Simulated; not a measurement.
# The stack of Ta2CS2 MXene under 2H-WSSe, shifted by two thirds of the diagonal under a gate, part 4 of 4

How does the stack of Ta2CS2 MXene under 2H-WSSe, shifted by two thirds of the diagonal take up charge from its gate?

Plane-wave DFT, LDA, built-in PAW.

So far. Step 9 (Gated layer, added electrons -10×10¹³ per cm²): Against the uncharged case this takes -6.60 V.

## (13) A changed input: basis.xc_grid = 1

A run with a changed input: it repeats the earlier run at 1 × 10¹³ added electrons per cm² with basis.xc_grid to 1.

Input file input.yaml:

```yaml
crystal:
  lattice:
    - [3.2134752837, 0.0, 0.0]
    - [-1.6067376419, 2.7829512301, 0.0]
    - [0.0, 0.0, 54.4826074293]
  atoms:
    - { symbol: S, position: [0.3333333333, 0.6666666667, 0.3927859001] }
    - { symbol: Ta, position: [0.6666666667, 0.3333333333, 0.4225265367] }
    - { symbol: C, position: [0.0, 0.0, 0.4440421312] }
    - { symbol: Ta, position: [0.3333333333, 0.6666666667, 0.4656466075] }
    - { symbol: S, position: [0.6666666667, 0.3333333333, 0.4953775966] }
    - { symbol: Se, position: [0.0, 0.0, 0.5483858248] }
    - { symbol: W, position: [0.6666666667, 0.3333333333, 0.5793886722] }
    - { symbol: S, position: [0.0, 0.0, 0.6072140999] }
  periodic: [true, true, false]
  symmetry: { detect: true }
total_charge: -0.008943
kpoints:
  mp_grid: { grid: [36, 36, 1] }
hamiltonian:
  xc: lda
scf:
  occupations: { method: fermi_dirac, width: 0.05 }
  convergence: { dr2_threshold: 1.0e-10 }
output:
  forces: true
  eigenvalues: true
  write_potential: true
  write_density: true
  volumetric_format: npy
external_charges:
  - { charge: 0, barrier: 10, axis: 3, height: 36.083, sigma: 0.25 }
  - { charge: 0.008943, axis: 3, height: 37.583, sigma: 0.42 }
basis:
  xc_grid: 1
```

The run is started by

```
> dft run input.yaml --threads 4 --pin off --max-ram 12288MiB --backend cpu --events-out ev --progress --plain --runs-dir out
```

Numbers of over 12 decimals in the logs are rounded to 6 here.

Log:

```text
[...]
Crystal: 8 atoms, lattice volume = 487.235 Å³
Basis set: ecut = 420 eV, 9663 PW (Γ)
Bands: 48, of which v1, the nominal top of the filled ones, is band 39 counted from 1 (38 counted from 0)
Symmetry: 6 space group operations
[...]
k-points: 127 of 1296 (time reversal used)
[...]
SCF iter   1: F=—  HF=-37740.344584 eV  |F-HF|=—  |Δ(HF+E_count)|=         —  Δρ=3.89e-2  dr2=1.64e1  ethr=3.10e-3  ⟨swp⟩=15.8  Hψ=45647  notcnv=0  defer=7
[...]
SCF iter  16: F=-37737.222926 eV  HF=-37737.222926 eV  |F-HF|=6.98e-10  |Δ(HF+E_count)|=  2.11e-10  Δρ=2.54e-8  dr2=1.41e-11  ethr=1.00e-12  ⟨swp⟩=28.6  Hψ=60433  notcnv=0
SCF 1 converged in 16 iterations: F = -37737.222926 eV  dr2 = 1.41e-11
[...]
SCF converged after 16 iterations
Free energy (F): -37737.222926 eV
[...]
Internal energy: -37737.212938 eV  (E = F + TS)
E sigma→0 (E₀):  -37737.217932 eV
Entropy (-TS):   -0.009987 eV (-1.248 meV/atom)
Fermi energy:    -5.332405 eV
[...]
--- Forces (eV/Å), atoms and charges each counted from 1 ---
  atom   1  S     -0.00000000    -0.00000000    -0.01699947
  atom   2  Ta    -0.00000000    -0.00000000     0.02225609
  atom   3  C     -0.00000000    -0.00000000     0.00628693
  atom   4  Ta     0.00000000     0.00000000    -0.02813583
  atom   5  S      0.00000000     0.00000000     0.01254960
  atom   6  Se     0.00000000     0.00000000    -0.00751737
  atom   7  W     -0.00000000    -0.00000000     0.01066796
  atom   8  S      0.00000000     0.00000000    -0.01857209
  external charge   1     0.00000000     0.00000000     0.02079441
  external charge   2     0.00000000     0.00000000    -0.00080864
  max |Σ_I F_I| component, the external charges' with the atoms': 5.22e-4 eV/Å
--- Band table (eV; the first three rows and the last of 127) ---
  k-point 0: bands = [... 35 lower, -6.0726, -6.0726, -5.7083, -5.4627, -5.4627, -5.2604, -3.4742, -3.4742, ... 5 higher]
  k-point 1: bands = [... 35 lower, -6.1775, -6.1593, -5.7355, -5.4859, -5.3868, -5.1728, -3.4785, -3.4556, ... 5 higher]
  k-point 2: bands = [... 35 lower, -6.4263, -6.3410, -5.7912, -5.5357, -5.2380, -5.0096, -3.4911, -3.3957, ... 5 higher]
  k-point 126: bands = [... 35 lower, -8.5378, -7.9081, -5.6148, -4.4361, -4.4311, -4.3928, -3.8509, -2.5257, ... 5 higher]
```

Run time: 3.2 min. Hardware: 4 threads of Arm Neoverse V1, shared host; peak memory 2.2 GiB.

This step gave:

```
energy at zero smearing                                                             : -37737.2179 eV
potential beyond the upper barrier and gate, less the barrier, from the Fermi level : 5.072 eV
```

```tsv
quantity	this run	earlier run	difference
potential beyond the upper barrier and gate, less the barrier, from the Fermi level (eV)	5.072	5.072	0
```

Nothing in the table moves by 0.01 in its unit.

## (14) The same run with other settings: scf.occupations.method = "cold"

Another changed input: it repeats the earlier run at 1 × 10¹³ added electrons per cm² with scf.occupations.method from fermi_dirac to cold.

Edit input.yaml of step 13 so:

```diff
@@ -22,3 +22,3 @@
 scf:
-  occupations: { method: fermi_dirac, width: 0.05 }
+  occupations: { method: cold, width: 0.05 }
   convergence: { dr2_threshold: 1.0e-10 }
@@ -33,3 +33 @@
   - { charge: 0.008943, axis: 3, height: 37.583, sigma: 0.42 }
-basis:
-  xc_grid: 1
```

Log:

```text
[...]
Crystal: 8 atoms, lattice volume = 487.235 Å³
Basis set: ecut = 420 eV, 9663 PW (Γ)
Bands: 48, of which v1, the nominal top of the filled ones, is band 39 counted from 1 (38 counted from 0)
Symmetry: 6 space group operations
[...]
k-points: 127 of 1296 (time reversal used)
[...]
SCF iter   1: F=—  HF=-37740.334681 eV  |F-HF|=—  |Δ(HF+E_count)|=         —  Δρ=3.89e-2  dr2=1.63e1  ethr=3.10e-3  ⟨swp⟩=15.8  Hψ=45647  notcnv=0  defer=7
[...]
SCF iter  19: F=-37737.217720 eV  HF=-37737.217720 eV  |F-HF|=1.46e-11  |Δ(HF+E_count)|=  1.09e-10  S|Δr|=    0.00e0  Δρ=7.18e-8  dr2=7.57e-11  ethr=1.00e-12  ⟨swp⟩=27.3  Hψ=69355  notcnv=0
SCF 1 converged in 19 iterations: F = -37737.217720 eV  dr2 = 7.57e-11
[...]
SCF converged after 19 iterations
Stability not checked: this state was not tested for a lower state beside it, because cold or Methfessel-Paxton smearing, or corrected tetrahedra, fill the levels in a way that the test cannot read (fill_not_monotonic; see scf.lower_state_search)
Free energy (F): -37737.217720 eV
[...]
Internal energy: -37737.217487 eV  (E = F + TS)
E sigma→0 (E₀):  -37737.217642 eV
Entropy (-TS):   -0.000234 eV (-0.029 meV/atom)
Fermi energy:    -5.327221 eV
[...]
--- Forces (eV/Å), atoms and charges each counted from 1 ---
  atom   1  S     -0.00000000     0.00000000    -0.01732703
  atom   2  Ta     0.00000000     0.00000000     0.02417100
  atom   3  C     -0.00000000     0.00000000     0.00454366
  atom   4  Ta     0.00000000     0.00000000    -0.02795168
  atom   5  S      0.00000000     0.00000000     0.01282441
  atom   6  Se     0.00000000     0.00000000    -0.00699268
  atom   7  W     -0.00000000     0.00000000     0.00882620
  atom   8  S      0.00000000     0.00000000    -0.01756518
  external charge   1     0.00000000     0.00000000     0.02079862
  external charge   2     0.00000000     0.00000000    -0.00080864
  max |Σ_I F_I| component, the external charges' with the atoms': 5.19e-4 eV/Å
--- Band table (eV; the first three rows and the last of 127) ---
  k-point 0: bands = [... 35 lower, -6.0739, -6.0739, -5.7077, -5.4654, -5.4654, -5.2605, -3.4755, -3.4755, ... 5 higher]
  k-point 1: bands = [... 35 lower, -6.1790, -6.1608, -5.7354, -5.4870, -5.3894, -5.1738, -3.4799, -3.4570, ... 5 higher]
  k-point 2: bands = [... 35 lower, -6.4280, -6.3426, -5.7917, -5.5355, -5.2403, -5.0111, -3.4924, -3.3970, ... 5 higher]
  k-point 126: bands = [... 35 lower, -8.5376, -7.9065, -5.6131, -4.4372, -4.4326, -4.3941, -3.8491, -2.5241, ... 5 higher]
```

The job ended after 3.4 min (4 threads; peak memory 2.2 GiB).

This step gave:

- energy at zero smearing: -37737.2176 eV
- potential beyond the upper barrier and gate, less the barrier, from the Fermi level: 5.070 eV

```tsv
quantity	this run	earlier run	difference
potential beyond the upper barrier and gate, less the barrier, from the Fermi level (eV)	5.070	5.072	-0.0027
```

Nothing in the table moves by 0.01 in its unit. The run took 19 SCF cycles against 16.

## (15) Outcome

| Property | Result |
| --- | --- |
| gap with uncharged gates | none |
| gate voltage at 10×10¹³ holes per cm² | -6.60 V |
| gate voltage at 10×10¹³ electrons per cm² | +7.37 V |
| total capacitance near 6.5×10¹³ holes per cm² | 2.45 µF/cm² |

Putting 10×10¹³ holes per cm² on the layer takes -6.60 V on the gate; how far the Fermi level moves against the bands is taken for single layers without spin and with an even electron count alone. Plates 4.5 Å apart would give 1.97 µF/cm² in vacuum; the computed total runs from 2.2 to 2.45 µF/cm². A value over that of the plates means that the screening charge has its centre outside the outer atoms; a low density of states works the other way. Few carriers sample few k-points, so the slopes at the lowest densities depend on the mesh and on the temperature. The gates are charged sheets behind model barriers, not atoms. The main runs have no spin polarisation; a magnetic state could lie lower and would change these results. Spin-orbit coupling is left out, which matters for the bands of elements this heavy. The MXene's terminations sit over the metal atoms of its far layer; the site over carbon or nitrogen, which some compounds prefer, was not run.

[Logs are printed without paths, hosts, clocks, repeated set-up lines and the standing remarks that a program may print on its own settings, such as how far it seeks lower states.]

[Hosts, paths, dates, database ids (printed as entryN), source tags and the programs' standing remarks are cut or masked in the printed files.]

[Maps of the electrostatic potential energy from the program leave out the sawtooth potential of an applied field or a dipole correction, so their vacuum need not be flat; planar profiles and work functions include it.]
